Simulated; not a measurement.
# Calculated records

## Simulated STM of 1T-SbTeI, 3 layers, AA

The cell holds 9 atoms: 3 I, 3 Sb and 3 Te. Cell: a = 4.204 Å, b = 4.204 Å, c = 33.950 Å, α = 90.0°, β = 90.0°, γ = 120.0°. Vacuum lies along c.

- method: plane-wave DFT, LDA, built-in PAW; Tersoff-Hamann images (and 3 further levels or steps)
- program: unnamed code
- settings of one run: cutoff 420 eV, 18×18×1 k-mesh, Fermi-Dirac occupations, smearing width 0.05 eV, surface 1T-SbTeI, 3 layers, AA, biases (-0.8, -2, -3, 0.8, 2, 3) V, heights (3.5) Å
- cost: 6 runs, 13 min in all on 4 threads of Arm Neoverse V2, shared host (the runs of this entry)
- notes: The program’s warnings: xc potential rough in thin density. Spin-orbit coupling is left out, which matters for the bands of elements this heavy.
- filled states, sample bias -0.8 V, setpoint the mean density at 3.5 Å: corrugation 0.24 Å, highest over Te
- filled states, sample bias -2 V, setpoint the mean density at 3.5 Å: corrugation 0.50 Å, highest over Te
- filled states, sample bias -3 V, setpoint the mean density at 3.5 Å: corrugation 0.45 Å, highest over Te
- empty states, sample bias +0.8 V, setpoint the mean density at 3.5 Å: corrugation 0.21 Å, highest over Te
- empty states, sample bias +2 V, setpoint the mean density at 3.5 Å: corrugation 0.26 Å, highest over Te
- empty states, sample bias +3 V, setpoint the mean density at 3.5 Å: corrugation 0.27 Å, highest over Te

The bright spots lie over Te in the filled states and over Te in the empty states, with corrugations from 0.21 to 0.50 Å. Between 3 and 5 Å the density falls as exp(−2κz) with κ from 0.99 to 1.33 Å⁻¹, so the current drops by a factor of 7.2 to 14 per ångström.

[Hosts, paths, dates, database ids (printed as entryN), source tags and the programs' standing remarks are cut or masked in the printed files.]
